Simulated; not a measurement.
# BiBr3 monolayer in a perpendicular field, part 2 of 2

Wanted: the out-of-plane response of the BiBr3 monolayer. A positive field points along +c.

Plane-wave DFT, PBEsol-D3(BJ), built-in PAW (the session's first sound run).

So far. Step 10 (Relaxing in the field, field 0.1 V/Å): The dipole is 0.122 e·Å, and the gap on the mesh 2.941 eV. Step 11 (Field on, atoms free, field -0.1 V/Å): The dipole is -0.122 e·Å, and the gap on the mesh 2.941 eV.

### 12. Response, atoms relaxed

This step: plane-wave DFT, PBEsol-D3(BJ), built-in PAW; response to a field along the normal, atoms relaxed.

The same analysis on the two relaxed runs holds the ionic part too; their mesh is coarser, so small differences from the held value can come from that.

This step gave:

- equivalent conductor thickness p/(ε₀AE): 5.186 Å
- distance between the outer atoms: 3.338 Å

Table of dipole of the cell by applied field:

```tsv
applied field (V/Å)	dipole of the cell (e·Å)
-0.1000	-0.122
0.1000	0.122
```

Local field over the applied field, running mean. From the potentials at -0.1 and 0.1 V/Å; running mean over 2.5 Å. Table of local field over applied field by z:

```tsv
z (Å)	local field over applied field
4.00	1.000
4.30	1.000
4.74	0.999
5.04	0.998
5.48	0.993
5.78	0.987
6.22	0.963
6.52	0.928
6.82	0.863
7.26	0.722
7.56	0.670
8.00	0.602
8.30	0.551
8.74	0.445
9.04	0.335
9.33	0.174
9.78	-0.0372
10.08	-0.139
10.52	-0.199
10.82	-0.199
11.26	-0.139
11.56	-0.0372
12.00	0.174
12.30	0.335
12.59	0.445
13.04	0.551
13.33	0.602
13.78	0.670
14.08	0.722
14.52	0.863
14.82	0.928
15.11	0.963
15.56	0.987
15.85	0.993
16.30	0.998
16.59	0.999
17.04	1.000
17.34	1.000
```

Electrons, planar mean, per unit field. Table of induced electron density by z:

```tsv
z (Å)	induced electron density (e/Å³ per V/Å)
4.5	2.0e-6
5.0	7.4e-6
5.5	2.7e-5
6.0	9.2e-5
6.5	3.0e-4
7.0	9.4e-4
7.5	0.00266
8.0	0.00590
8.5	0.00444
9.0	3.7e-4
9.5	-0.00572
10.0	-0.0214
10.5	-0.0123
11.0	0.0206
11.5	0.0150
12.0	0.00253
12.5	-0.00111
13.0	-0.00618
13.5	-0.00474
14.0	-0.00193
14.5	-6.5e-4
15.0	-2.0e-4
15.5	-6.2e-5
16.0	-1.7e-5
16.5	-4.9e-6
17.0	-1.3e-6
```

The induced dipole is that of a conductor 5.19 Å thick.

### 13. With spin-orbit coupling, k-mesh 6×6×1

This step: plane-wave DFT, PBE, fully relativistic PAW with spin-orbit coupling.

Heavy atoms split their bands by spin-orbit coupling, so this run uses fully relativistic files and two-component states.

Input file input.yaml:

```yaml
crystal:
  lattice:
    - [7.0129947366, 0.0, 0.0]
    - [-3.5064973683, 6.0734315985, 0.0]
    - [0.0, 0.0, 21.3358161242]
  atoms:
    - { symbol: Br, position: [0.661080258, 0.0, 0.4218259076] }
    - { symbol: Br, position: [0.0, 0.661080258, 0.4218259076] }
    - { symbol: Br, position: [0.338919742, 0.338919742, 0.4218259076] }
    - { symbol: Bi, position: [0.3333333333, 0.6666666667, 0.5] }
    - { symbol: Bi, position: [0.6666666667, 0.3333333333, 0.5] }
    - { symbol: Br, position: [0.338919742, 0.0, 0.5781740924] }
    - { symbol: Br, position: [0.0, 0.338919742, 0.5781740924] }
    - { symbol: Br, position: [0.661080258, 0.661080258, 0.5781740924] }
kpoints:
  mp_grid: { grid: [6, 6, 1] }
  band_path:
    path: [[0, 0, 0], [0.5, 0, 0], [0.33333333, 0.33333333, 0], [0, 0, 0]]
    npoints: 16
hamiltonian:
  xc: pbe
  pseudopotentials: { kind: paw_fr }
magnetization:
  noncollinear: true
  spin_orbit: true
scf:
  occupations: { method: fermi_dirac, width: 0.05 }
  convergence: { dr2_threshold: 1.0e-09 }
efield:
  axis: 3
  dipole_correction: true
  ramp_position: 0.97
  ramp_width: 0.06
  amplitude: 0
output:
  write_potential: true
  write_density: true
  volumetric_format: npy
```

On the command line:

```sh
> dft run input.yaml --threads 4 --pin off --max-ram 12288MiB --backend cpu --events-out ev --progress --plain --runs-dir out
```

Run time: 2.8 min. Hardware: 4 threads of AMD EPYC 9R14 (Zen 4), shared host; peak memory 6 GiB; 11 min of CPU time.

This step gave:

* gap on the k-mesh: 2.153 eV
* dipole along the normal: 4.16e-7 e·Å
* gap along the path: 2.152 eV
* smallest direct gap along the path: 2.314 eV
* ionisation energy, upper face: 6.947 eV
* electron affinity, upper face: 4.794 eV
* gap, the smaller of path and mesh: 2.152 eV

The electronic bands at the labelled points (eV, zero at the Fermi level of the run, which the smearing sets inside the gap):

```tsv
point	band 69	band 70	band 71	band 72	band 73	band 74	band 75	band 76
Γ	-1.34	-1.34	-1.33	-1.33	1.01	1.01	2.06	2.06
halfway	-1.30	-1.30	-1.14	-1.14	1.24	1.24	1.92	1.92
M	-1.38	-1.38	-1.15	-1.15	1.47	1.47	1.67	1.67
halfway	-1.38	-1.38	-1.24	-1.24	1.47	1.47	1.63	1.63
K	-1.39	-1.39	-1.33	-1.33	1.48	1.48	1.58	1.58
halfway	-1.30	-1.30	-1.15	-1.15	1.28	1.28	1.87	1.87
Γ	-1.34	-1.34	-1.33	-1.33	1.01	1.01	2.06	2.06
```

The gap is 2.15 eV, with the valence edge 6.95 eV and the conduction edge 4.79 eV under the upper vacuum level.

### 14. With spin-orbit coupling, k-mesh 6×6×1, field 0.3 V/Å

The same in a field along the normal.

input.yaml: that of step 13 with these lines changed.

```diff
@@ -16,5 +16,3 @@
   mp_grid: { grid: [6, 6, 1] }
-  band_path:
-    path: [[0, 0, 0], [0.5, 0, 0], [0.33333333, 0.33333333, 0], [0, 0, 0]]
-    npoints: 16
+  band_path: { path: [[0, 0, 0], [0.12, 0, 0]], npoints: 24 }
 hamiltonian:
@@ -31,5 +29,5 @@
   dipole_correction: true
-  ramp_position: 0.97
-  ramp_width: 0.06
-  amplitude: 0
+  ramp_position: 0.9451
+  ramp_width: 0.1098
+  amplitude: 0.3
 output:
```

Wall time 1.8 min (4 threads); peak memory 5.2 GiB; 7.2 min of CPU time.

Numbers from this step:

```
gap on the k-mesh                  : 2.151 eV
dipole along the normal            : 0.3500 e·Å
gap along the path                 : 2.236 eV
smallest direct gap along the path : 2.304 eV
gap, the smaller of path and mesh  : 2.151 eV
```

The dipole is 0.350 e·Å, and the gap 2.151 eV.

### 15. A changed input: kpoints.mp_grid.shift = [0.5, 0.5, 0.0]

This step: plane-wave DFT, PBEsol-D3(BJ), built-in PAW.

A run with a changed input: it repeats the earlier run at 0.1 V/Å with kpoints.mp_grid.shift to [0.5, 0.5, 0.0].

input.yaml, the sections that differ from step 14:

```yaml
kpoints:
  mp_grid: { grid: [12, 12, 1], shift: [0.5, 0.5, 0.0] }
  band_path:
    path: [[0, 0, 0], [0.5, 0, 0], [0.33333333, 0.33333333, 0], [0, 0, 0]]
    npoints: 16
hamiltonian:
  xc: pbesol
  dispersion: d3bj
scf:
  occupations: { method: fermi_dirac, width: 0.05 }
  convergence: { dr2_threshold: 1.0e-10 }
efield:
  axis: 3
  dipole_correction: true
  ramp_position: 0.9484
  ramp_width: 0.1031
  amplitude: 0.1
# crystal, output: as in step 14
# magnetization: removed
```

The job ended after 42 s (4 threads; peak memory 2.3 GiB).

This step gave:

* gap on the k-mesh: 2.955 eV
* dipole along the normal: 0.1157 e·Å
* gap along the path: 2.938 eV
* smallest direct gap along the path: 3.128 eV
* gap, the smaller of path and mesh: 2.938 eV

Deep bands are left out, so band numbers here count from the lowest band kept and differ from the log's. Electronic bands along the path, in eV, zero at the Fermi level of the run, which the smearing sets inside the gap; v1 is the highest filled band, c1 the lowest empty one:

```tsv
point	v4	v3	v2	v1	c1	c2	c3	c4
Γ	-1.99	-1.99	-1.78	-1.74	1.39	2.17	2.17	2.53
halfway	-2.11	-2.07	-1.67	-1.55	1.75	2.12	2.22	2.45
M	-2.20	-2.02	-1.78	-1.56	1.92	1.98	2.25	2.50
halfway	-2.10	-2.02	-1.79	-1.66	1.85	1.94	2.17	2.56
K	-2.00	-2.00	-1.79	-1.79	1.84	1.84	2.12	2.61
halfway	-2.18	-2.01	-1.68	-1.57	1.75	2.20	2.21	2.46
Γ	-1.99	-1.99	-1.78	-1.74	1.39	2.17	2.17	2.53
```

```tsv
quantity	this run	earlier run	difference
dipole along the normal (e·Å)	0.1157	0.1157	4.9e-6
gap along the path (eV)	2.938	2.938	-2.0e-6
smallest direct gap along the path (eV)	3.128	3.128	-3.0e-6
gap on the k-mesh (eV)	2.955	2.939	0.016
```

What moves beyond 0.01 in its unit (for the dipole 0.5 % and 5e-5 e·Å): gap on the k-mesh (+0.016 eV).

### 16. The same run with other settings

Another changed input: it repeats the earlier run at 0.1 V/Å with basis.ecutwfc to 300 eV.

input.yaml: that of step 15 with these lines changed.

```diff
@@ -15,3 +15,3 @@
 kpoints:
-  mp_grid: { grid: [12, 12, 1], shift: [0.5, 0.5, 0.0] }
+  mp_grid: { grid: [12, 12, 1] }
   band_path:
@@ -35 +35,3 @@
   volumetric_format: npy
+basis:
+  ecutwfc: "300 eV"
```

Elapsed: 14 s, on 4 threads; peak memory 1.2 GiB; 56 s of CPU time.

```tsv
quantity	this run	earlier run	difference
dipole along the normal (e·Å)	0.1156	0.1157	-5.2e-5
gap along the path (eV)	2.949	2.938	0.011
smallest direct gap along the path (eV)	3.140	3.128	0.011
gap on the k-mesh (eV)	2.950	2.939	0.011
```

What moves beyond 0.01 in its unit (for the dipole 0.5 % and 5e-5 e·Å): smallest direct gap along the path (+0.0114 eV), gap on the k-mesh (+0.0112 eV) and gap along the path (+0.0112 eV).

The change shows in the results, which are not taken further.

### 17. Summary of results

- gap without field: 2.94 eV
- ionisation energy, upper face: 7.06 eV
- electron affinity, upper face: 4.12 eV
- equivalent conductor thickness, atoms held: 4.91 Å
- equivalent conductor thickness, atoms relaxed: 5.19 Å

What this shows: The induced dipole equals that of a perfect conductor 4.91 Å thick, while the outer atoms lie 3.34 Å apart; an out-of-plane ε follows only once a thickness t is chosen, by 1 − 1/ε = 4.91 Å / t. The gap stays within 0.01 eV of 2.94 eV over the fields run, up to 0.35 V/Å in size. Letting the atoms follow the field adds 0.27 Å to the equivalent conductor thickness: the ionic part of the response. Semilocal functionals give gaps that are too small, and excitons are not included. The field series itself is without spin-orbit coupling. With this functional, D3(BJ) tends to leave the relaxed cell short of measured lattice constants, by some per cent.

[Logs are printed without paths, hosts, clocks, repeated set-up lines and the standing remarks that a program may print on its own settings, such as how far it seeks lower states.]

[Hosts, paths, dates, database ids (printed as entryN), source tags and the programs' standing remarks are cut or masked in the printed files.]

[Maps of the electrostatic potential energy from the program leave out the sawtooth potential of an applied field or a dipole correction, so their vacuum need not be flat; planar profiles and work functions include it.]
